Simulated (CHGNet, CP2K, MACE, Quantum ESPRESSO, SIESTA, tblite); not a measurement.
# Counterpoise by hand: twisted blue phosphorene bilayer, 13.17° (76 atoms), CP2K double zeta, PBE+D3(BJ)

The cell holds 76 atoms (76 P). Recipe: blue phosphorene (a = 3.28 Å) under blue phosphorene (a = 3.28 Å), bilayer, commensurate cell of 19 unit cells a layer, twist 13.17 deg; facing planes 3.48 Å apart; 12 Å of vacuum; layers as built, displaced by a Gaussian of 0.01 Å.

Calculated with CP2K 2026.2: PBE+D3(BJ); DZVP-MOLOPT-SR, GTH-PBE potentials, 350 Ry; k-points Γ. All runs use one cell and frozen positions; the face is 177.0 Å².

| run | free energy (eV) |
| --- | --- |
| whole cell | -13643.766 |
| lower part alone | -6820.471 |
| upper part alone | -6820.480 |
| lower part, with the upper part's basis functions | -6820.605 |
| upper part, with the lower part's basis functions | -6820.615 |

**Question.** Find the interaction energy per area with and without counterpoise, and the basis set superposition error of each part.

Worked:

Uncorrected: -13643.766 − (-6820.471) − (-6820.480) = -2.815 eV, or -15.9 meV/Å².

The added functions change the lower part by -6820.605 − (-6820.471) = -0.134 eV and the upper part by -6820.615 − (-6820.480) = -0.135 eV, both downwards, as a larger basis should.

Counterpoise: -13643.766 − (-6820.605) − (-6820.615) = -2.546 eV, or -14.4 meV/Å².

A plane-wave run of the same three cells (Quantum ESPRESSO, PBE+D3(BJ); plane waves, SSSP efficiency, 45/360 Ry; k-points Γ), whose basis doesn't follow the atoms, gives -2.420 eV, or -13.7 meV/Å². The uncorrected value lies 2.2 meV/Å² from it and the corrected one 0.7, on the same side.

Limits: the two programs also differ in potentials, and the geometry isn't a DFT minimum.

Measured cost of this study's runs, whether or not they are used above (PBE+D3(BJ), P, k-mesh 1×1×1), on shared hosts:

| program | run | atoms | basis | hardware | runs | wall time |
| --- | --- | --- | --- | --- | --- | --- |
| Quantum ESPRESSO's pw.x | SCF | 76 | – | 4 MPI ranks of AMD EPYC 9B14 (Zen 4) | 1 | 3.4 min |
| Quantum ESPRESSO's pw.x | SCF | 38 | – | 4 MPI ranks of AMD EPYC 9B14 (Zen 4) | 2 | 1.7 min each |

[Hosts, paths, dates, database ids (printed as entryN), source tags and the programs' standing remarks are cut or masked in the printed files.]

[This study's Quantum ESPRESSO runs used version 7.5.]
